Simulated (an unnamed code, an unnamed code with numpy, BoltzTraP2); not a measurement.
# Band extrema and thermoelectric coefficients of KAgF2 (invented, alpha-NaFeO2 type), part 3 of 4

How do electrons and holes move in KAgF2 (invented, alpha-NaFeO2 type)? Find the band edges, their curvature and the transport coefficients against doping.

unnamed code; DFT PBE, scalar-relativistic, plane waves, PAW.

So far, gap on the ground-state mesh (eV): step 2 (a first look on a coarse mesh) 1.87; step 3 (relaxation) 1.80; step 4 (tight relaxation) 1.80. The relaxed cell has a = 3.720, c = 17.685 Å (conventional setting).

## Step 6: Effective masses

Central differences along 13 directions give the curvature at each extremum. Two step lengths are used, which the caption names.

input.yaml reads:

```yaml
crystal:
  lattice:
    - [1.8601827251, 1.0739768331, 5.8951448324]
    - [-1.8601827251, 1.0739768331, 5.8951448324]
    - [0.0, -2.1479541582, 5.8951447428]
  atoms:
    - { symbol: K, position: [1.0, 0.0, 0.0] }
    - { symbol: Ag, position: [0.5, 0.5, 0.5] }
    - { symbol: F, position: [0.2445644565, 0.2445644565, 0.2445644565] }
    - { symbol: F, position: [0.7554355435, 0.7554355435, 0.7554355435] }
kpoints:
  mp_grid: { grid: [9, 9, 9] }
hamiltonian:
  xc: pbe
scf:
  occupations: { method: gaussian, width: 0.01 }
  n_extra_bands: 10
output:
  eigenvalues: true
  eigenstates:
    kpoints:
      - [0.0, 0.0, 0.0]
      - [0.002368458, -0.002368458, 0.0]
      - [0.00136743, 0.00136743, -0.00273486]
      - [0.007505932, 0.007505932, 0.007505931]
      - [0.002641672, -0.000707834, -0.001933838]
      - [0.000707834, -0.002641672, 0.001933838]
      - [0.006982248, 0.003632742, 0.005307495]
      - [-0.003632742, -0.006982248, -0.005307495]
      [... 151 more points cut here ...]
checkpoint:
  read: start.run
  write: ck
  compress: false
  write_wavefunctions: false
  write_every: 100000
```

On the command line:

```
$ dft run input.yaml --threads 2 --pin off --max-ram 5120MiB --backend cpu --events-out ev --progress --plain --runs-dir out
```

Numbers of over 12 decimals in the logs are rounded to 6 here.

Output:

```text
[...]
Crystal: 4 atoms, lattice volume = 70.664 Å³
Basis set: ecut = 420 eV, 1399 PW (Γ), FFT grids on a1−a3, a2−a3, a3
Bands: 31, of which v1, the nominal top of the filled ones, is band 21 counted from 1 (20 counted from 0)
Symmetry: 12 space group operations
[...]
k-points: 85 of 729
[...]
SCF iter   3: F=-10746.760120 eV  HF=-10746.760120 eV  |F-HF|=1.46e-11  |Δ(HF+E_count)|=  4.11e-10  Δρ=1.39e-7  dr2=8.92e-12  ethr=1.00e-12  ⟨swp⟩=1.0  Hψ=6379  notcnv=0
SCF 1 converged in 3 iterations: F = -10746.760120 eV  dr2 = 8.92e-12
[...]
SCF converged after 3 iterations
Free energy (F): -10746.760120 eV
[...]
Internal energy: -10746.760120 eV  (E = F + TS)
E sigma→0 (E₀):  -10746.760120 eV
Fermi energy:    6.057043 eV
[...]
--- Band table (eV; the first three rows and the last of 85) ---
  k-point 0: bands = [... 17 lower, 4.1357, 4.2673, 5.0793, 5.0793, 6.9565, 11.9562, 12.4134, 14.7814, ... 6 higher]
  k-point 1: bands = [... 17 lower, 4.1906, 4.2898, 5.0720, 5.0834, 7.2815, 11.9731, 12.6099, 14.6824, ... 6 higher]
  k-point 2: bands = [... 17 lower, 4.2967, 4.3485, 4.9950, 5.0999, 8.0796, 11.9918, 13.1417, 14.6071, ... 6 higher]
  k-point 84: bands = [... 17 lower, 4.1922, 4.2723, 5.0509, 5.1281, 8.0313, 10.3470, 13.1234, 14.3356, ... 6 higher]
```

Run time: 8.3 s. Hardware: 2 threads of Arm Neoverse V2, shared host; peak memory 0.41 GiB; 16 s of CPU time.

This step gave:

- gap: 1.796 eV
- least direct gap at the extrema: 1.877 eV

Principal masses from central differences at 0.008 and 0.03 1/Å; none where several bands meet, where no mass tensor could be fitted or where the gap at the point is too small for a parabola. Band extrema:

| band | point | k1 | k2 | k3 | valleys in the zone | degeneracy | E - E_VBM (eV) | direct gap there (eV) | m1 (m_e) | m2 (m_e) | m3 (m_e) | DOS mass of one valley (m_e) | conductivity mass (m_e) | non-parabolicity (1/eV) |
| --- | --- | --- | --- | --- | --- | --- | --- | --- | --- | --- | --- | --- | --- | --- |
| conduction | Γ | 0 | 0 | 0 | 1 | 1 | 1.796 | 1.877 | 0.535 | 0.536 | 0.609 | 0.559 | 0.558 | - |
| valence | L | 0 | 0 | -0.5 | 3 | 1 | 0 | 5.382 | 2.49 | 6.27 | 44.8 | 8.88 | 5.14 | - |
| valence | T | -0.5 | -0.5 | -0.5 | 1 | 2 | -0.0182 | 2.733 | - | - | - | - | - | - |

Cartesian directions of the cell. Directional masses, by row:

| band | point | branch from the edge | offset from the edge (eV) | m along 100 (m_e) | m along 010 (m_e) | m along 001 (m_e) | m along 110 (m_e) | m along 101 (m_e) | m along 011 (m_e) | m along 111 (m_e) |
| --- | --- | --- | --- | --- | --- | --- | --- | --- | --- | --- |
| conduction | Γ | 1 | 0 | 0.536 | 0.535 | 0.609 | 0.535 | 0.57 | 0.569 | 0.558 |
| valence | L | 1 | 0 | 2.49 | 8.93 | 14.3 | 3.88 | 4.24 | 6.39 | 4.21 |
| valence | T | 1 | 0 | 12.8 | 13.1 | 6.95 | 13.2 | 11.4 | 5.44 | 25 |
| valence | T | 2 | 0 | 1.62 | 1.63 | 6.95 | 1.62 | 2.49 | 3.31 | 1.93 |

The band alignment (eV, zero at the valence-band maximum):

|  | energy (eV) |
| --- | --- |
| conduction Γ | 1.80 |
| valence L | 0.00 |
| valence T | -0.02 |
| valence T | -0.02 |

The refined gap is 1.796 eV, within a few meV of the value on the ground-state mesh.

## Step 7: Transport from the interpolated bands

The bands are interpolated by star functions and summed on a fine mesh. With rigid bands and one relaxation time τ, the Seebeck coefficient is free of τ and the conductivities scale with it.

This step: DFT PBE, scalar-relativistic, plane waves, PAW (unnamed code with numpy post-processing).

Numbers from this step:

| Quantity | Value |
| --- | --- |
| hole density-of-states mass at 300 K | 31.7 m_e, all valleys |
| electron density-of-states mass at 300 K | 0.566 m_e, all valleys; rough where light |
| gap used | 1.796 eV |

Rigid bands, constant relaxation time; rows that the mesh does not resolve are left out; y agrees with x. Transport, by row, the first 40 of 48 rows:

| T (K) | doping (cm^-3, + holes) | mu - E_VBM (eV) | S x (uV/K) | S z (uV/K) | sigma/tau x (1/(Ω m s)) | sigma/tau z (1/(Ω m s)) | kappa_e/tau x (W/(m K s)) | kappa_e/tau z (W/(m K s)) | S² sigma/tau x (W/(m K² s)) | S² sigma/tau z (W/(m K² s)) | R_H, B along z (cm³/C) | Lorenz number (1e-8 V²/K²) | conductivity mass (m_e) | minority/majority carriers | mean S with tau ~ 1/DOS (uV/K) |
| --- | --- | --- | --- | --- | --- | --- | --- | --- | --- | --- | --- | --- | --- | --- | --- |
| 300 | -1.00e21 | 2.367 | -19.3 | -15.3 | 4.25e19 | 3.15e19 | 3.09e14 | 2.27e14 | 1.58e10 | 7.34e9 | -0.00625 | 2.42 | 0.726 | 7.60e-40 | -6.7 |
| 300 | -3.00e20 | 2.07 | -39.4 | -37.4 | 1.42e19 | 1.18e19 | 1.01e14 | 8.35e13 | 2.21e10 | 1.65e10 | -0.0208 | 2.37 | 0.63 | 2.60e-34 | -21.9 |
| 300 | -1.00e20 | 1.928 | -77.1 | -75.6 | 4.98e18 | 4.25e18 | 3.33e13 | 2.83e13 | 2.96e10 | 2.43e10 | -0.0624 | 2.23 | 0.595 | 1.80e-31 | -50.4 |
| 300 | -3.00e19 | 1.847 | -146.2 | -145.1 | 1.53e18 | 1.32e18 | 9.31e12 | 7.98e12 | 3.26e10 | 2.78e10 | -0.208 | 2.03 | 0.58 | 1.40e-29 | -109.4 |
| 300 | -1.00e19 | 1.803 | -228 | -227 | 5.13e17 | 4.44e17 | 2.96e12 | 2.54e12 | 2.66e10 | 2.29e10 | -0.624 | 1.92 | 0.575 | 2.30e-28 | -185.2 |
| 300 | -3.00e18 | 1.766 | -326.7 | -325.8 | 1.54e17 | 1.34e17 | 8.68e11 | 7.46e11 | 1.65e10 | 1.42e10 | -2.08 | 1.87 | 0.573 | 3.20e-27 | -281.1 |
| 300 | -1.00e18 | 1.736 | -419.9 | -419 | 5.15e16 | 4.47e16 | 2.87e11 | 2.47e11 | 9.07e9 | 7.85e9 | -6.24 | 1.86 | 0.573 | 3.10e-26 | -373.3 |
| 300 | -1.00e17 | 1.676 | -617.6 | -616.8 | 5.15e15 | 4.47e15 | 2.87e10 | 2.46e10 | 1.96e9 | 1.70e9 | -62.4 | 1.85 | 0.572 | 3.20e-24 | -570.6 |
| 300 | 1.00e17 | 0.2768 | 1084 | 1091 | 2.66e14 | 7.97e13 | 6.41e8 | 2.17e8 | 3.13e8 | 94900000 | 57 | 0.816 | 13.8 | 3.20e-24 | 1068 |
| 300 | 1.00e18 | 0.2173 | 885.4 | 892.6 | 2.66e15 | 7.97e14 | 6.41e9 | 2.17e9 | 2.09e9 | 6.35e8 | 5.7 | 0.816 | 13.8 | 3.20e-26 | 869.9 |
| 300 | 3.00e18 | 0.1889 | 790.7 | 797.9 | 7.99e15 | 2.39e15 | 1.92e10 | 6.51e9 | 4.99e9 | 1.52e9 | 1.9 | 0.816 | 13.8 | 3.50e-27 | 775.3 |
| 300 | 1.00e19 | 0.1578 | 687 | 694.2 | 2.66e16 | 7.97e15 | 6.41e10 | 2.17e10 | 1.26e10 | 3.84e9 | 0.57 | 0.816 | 13.8 | 3.20e-28 | 671.5 |
| 300 | 3.00e19 | 0.1293 | 592.3 | 599.5 | 7.98e16 | 2.39e16 | 1.92e11 | 6.51e10 | 2.80e10 | 8.59e9 | 0.19 | 0.817 | 13.8 | 3.50e-29 | 577 |
| 300 | 1.00e20 | 0.0981 | 488.6 | 495.8 | 2.65e17 | 7.95e16 | 6.40e11 | 2.17e11 | 6.33e10 | 1.95e10 | 0.0571 | 0.818 | 13.9 | 3.20e-30 | 473.6 |
| 300 | 3.00e20 | 0.0693 | 393.9 | 401.1 | 7.90e17 | 2.37e17 | 1.91e12 | 6.50e11 | 1.23e11 | 3.81e10 | 0.0191 | 0.821 | 14 | 3.50e-31 | 380.1 |
| 300 | 1.00e21 | 0.037 | 290.2 | 297.3 | 2.57e18 | 7.74e17 | 6.30e12 | 2.16e12 | 2.17e11 | 6.85e10 | 0.00577 | 0.831 | 14.3 | 3.00e-32 | 280.2 |
| 600 | -1.00e21 | 2.362 | -38.6 | -29.7 | 4.23e19 | 3.10e19 | 6.06e14 | 4.24e14 | 6.31e10 | 2.73e10 | -0.00625 | 2.36 | 0.732 | 1.60e-19 | -13.6 |
| 600 | -3.00e20 | 2.061 | -76.7 | -72.6 | 1.41e19 | 1.16e19 | 1.89e14 | 1.51e14 | 8.28e10 | 6.09e10 | -0.0208 | 2.22 | 0.638 | 1.80e-16 | -45.4 |
| 600 | -1.00e20 | 1.911 | -137.3 | -134.2 | 4.90e18 | 4.14e18 | 6.03e13 | 4.97e13 | 9.23e10 | 7.46e10 | -0.0625 | 2.04 | 0.606 | 9.60e-15 | -97.9 |
| 600 | -3.00e19 | 1.812 | -225.2 | -222.6 | 1.50e18 | 1.28e18 | 1.73e13 | 1.43e13 | 7.58e10 | 6.33e10 | -0.208 | 1.91 | 0.594 | 2.20e-13 | -180 |
| 600 | -1.00e19 | 1.744 | -314.8 | -312.3 | 5.01e17 | 4.29e17 | 5.64e12 | 4.70e12 | 4.96e10 | 4.19e10 | -0.625 | 1.86 | 0.591 | 2.40e-12 | -267.3 |
| 600 | -3.00e18 | 1.678 | -416.7 | -414.3 | 1.51e17 | 1.29e17 | 1.68e12 | 1.40e12 | 2.61e10 | 2.22e10 | -2.08 | 1.84 | 0.589 | 2.90e-11 | -368.2 |
| 600 | -1.00e18 | 1.62 | -510.8 | -508.4 | 5.02e16 | 4.31e16 | 5.59e11 | 4.66e11 | 1.31e10 | 1.11e10 | -6.25 | 1.84 | 0.589 | 2.70e-10 | -462 |
| 600 | -1.00e17 | 1.5 | -709 | -706.6 | 5.02e15 | 4.31e15 | 5.58e10 | 4.66e10 | 2.53e9 | 2.15e9 | -62.5 | 1.84 | 0.589 | 2.70e-8 | -660.1 |
| 600 | 1.00e17 | 0.5996 | 1117 | 1132 | 1.67e14 | 5.46e13 | 5.14e8 | 2.42e8 | 2.08e8 | 70000000 | 75.6 | 0.545 | 21.7 | 2.70e-8 | - |
| 600 | 1.00e18 | 0.4806 | 918.6 | 933.9 | 1.67e15 | 5.46e14 | 5.14e9 | 2.41e9 | 1.41e9 | 4.76e8 | 7.56 | 0.544 | 21.7 | 2.70e-10 | 935 |
| 600 | 3.00e18 | 0.4238 | 823.9 | 839.2 | 5.01e15 | 1.64e15 | 1.54e10 | 7.22e9 | 3.40e9 | 1.15e9 | 2.52 | 0.544 | 21.7 | 3.00e-11 | 840.3 |
| 600 | 1.00e19 | 0.3615 | 720.1 | 735.4 | 1.67e16 | 5.46e15 | 5.14e10 | 2.41e10 | 8.66e9 | 2.95e9 | 0.756 | 0.544 | 21.8 | 2.70e-12 | 736.6 |
| 600 | 3.00e19 | 0.3047 | 625.4 | 640.8 | 5.01e16 | 1.64e16 | 1.54e11 | 7.22e10 | 1.96e10 | 6.72e9 | 0.252 | 0.544 | 21.8 | 3.00e-13 | 641.9 |
| 600 | 1.00e20 | 0.2423 | 521.6 | 537 | 1.67e17 | 5.45e16 | 5.13e11 | 2.41e11 | 4.54e10 | 1.57e10 | 0.0757 | 0.545 | 21.8 | 2.70e-14 | 538.2 |
| 600 | 3.00e20 | 0.1851 | 426.7 | 442.2 | 4.98e17 | 1.63e17 | 1.54e12 | 7.23e11 | 9.07e10 | 3.19e10 | 0.0253 | 0.547 | 21.9 | 3.00e-15 | 443.6 |
| 600 | 1.00e21 | 0.1214 | 322.3 | 338 | 1.63e18 | 5.37e17 | 5.13e12 | 2.41e12 | 1.70e11 | 6.13e10 | 0.00764 | 0.555 | 22.2 | 2.60e-16 | 340 |
| 900 | -1.00e21 | 2.353 | -57.9 | -42.3 | 4.19e19 | 3.00e19 | 8.81e14 | 5.59e14 | 1.41e11 | 5.38e10 | -0.00626 | 2.27 | 0.743 | 1.10e-12 | -21 |
| 900 | -3.00e20 | 2.046 | -109.7 | -102.7 | 1.39e19 | 1.12e19 | 2.66e14 | 2.01e14 | 1.67e11 | 1.18e11 | -0.0209 | 2.09 | 0.65 | 1.90e-10 | -68.6 |
| 900 | -1.00e20 | 1.883 | -181.8 | -176.4 | 4.80e18 | 4.00e18 | 8.53e13 | 6.69e13 | 1.59e11 | 1.24e11 | -0.0626 | 1.94 | 0.622 | 4.70e-9 | -135.3 |
| 900 | -3.00e19 | 1.759 | -276.1 | -271.3 | 1.46e18 | 1.23e18 | 2.49e13 | 1.97e13 | 1.11e11 | 9.05e10 | -0.209 | 1.86 | 0.611 | 7.70e-8 | -226.3 |
| 900 | -1.00e19 | 1.665 | -367.9 | -363.3 | 4.89e17 | 4.13e17 | 8.22e12 | 6.53e12 | 6.62e10 | 5.44e10 | -0.626 | 1.84 | 0.608 | 7.80e-7 | -316.9 |
| 900 | -3.00e18 | 1.568 | -470.6 | -466 | 1.47e17 | 1.24e17 | 2.46e12 | 1.95e12 | 3.26e10 | 2.70e10 | -2.09 | 1.83 | 0.607 | 9.00e-6 | -419.2 |
| 900 | -1.00e18 | 1.482 | -565 | -560.4 | 4.90e16 | 4.14e16 | 8.18e11 | 6.51e11 | 1.56e10 | 1.30e10 | -6.25 | 1.82 | 0.606 | 8.20e-5 | -513.4 |
| 900 | -1.00e17 | 1.304 | -762.1 | -757.8 | 4.94e15 | 4.17e15 | 8.72e10 | 6.73e10 | 2.87e9 | 2.40e9 | -62 | 1.91 | 0.606 | 0.0081 | -711 |

Mean of the diagonal. The Seebeck coefficient by p-type doping:

| p-type doping (cm^-3) | 300 K (μV/K) | 600 K (μV/K) | 900 K (μV/K) |
| --- | --- | --- | --- |
| 1.0e17 | 1086 | 1122 | 420 |
| 1.0e18 | 888 | 924 | 925 |
| 3.0e18 | 793 | 829 | 840 |
| 1.0e19 | 689 | 725 | 737 |
| 3.0e19 | 595 | 630 | 643 |
| 1.0e20 | 491 | 527 | 539 |
| 3.0e20 | 396 | 432 | 444 |
| 1.0e21 | 293 | 328 | 340 |

The density of states has structure finer than the step of the table below, so its rows give means over 0.2 eV, whole bins alone (the curve runs from -1.5 to 3.28 eV). Peaks (eV: height): -1.00: 18.0, -0.74: 50.5, -0.22: 27.8, -0.04: 27.1.

The density of states by energy, zero at the valence-band maximum; means over each step:

| energy (eV) | density of states (states/eV/cell) |
| --- | --- |
| -1.4 | 0 |
| -1.2 | 1.75 |
| -1.0 | 10.3 |
| -0.8 | 17.9 |
| -0.6 | 0 |
| -0.4 | 0 |
| -0.2 | 10.8 |
| 0.0 | 9.17 |
| 0.2 | 0 |
| 0.4 | 0 |
| 0.6 | 0 |
| 0.8 | 0 |
| 1.0 | 0 |
| 1.2 | 0 |
| 1.4 | 0 |
| 1.6 | 0 |
| 1.8 | 0.0232 |
| 2.0 | 0.101 |
| 2.2 | 0.160 |
| 2.4 | 0.224 |
| 2.6 | 0.311 |
| 2.8 | 0.425 |
| 3.0 | 0.442 |

Settings: bands on 18×18×18 points, 3236 star functions (5 a point), sums on 120×120×120; no shift of the gap.

The thermal density-of-states mass of electrons, 0.57 mₑ, agrees with 0.56 mₑ from the curvature and the valley count.

(Part 3 of 4 ends here.)

[Launcher and loader lines and one remark on files are left out of these logs.]

[Logs are printed without paths, hosts, clocks, repeated set-up lines and the standing remarks that a program may print on its own settings, such as how far it seeks lower states.]

[Hosts, paths, dates, database ids (printed as entryN), source tags and the programs' standing remarks are cut or masked in the printed files.]
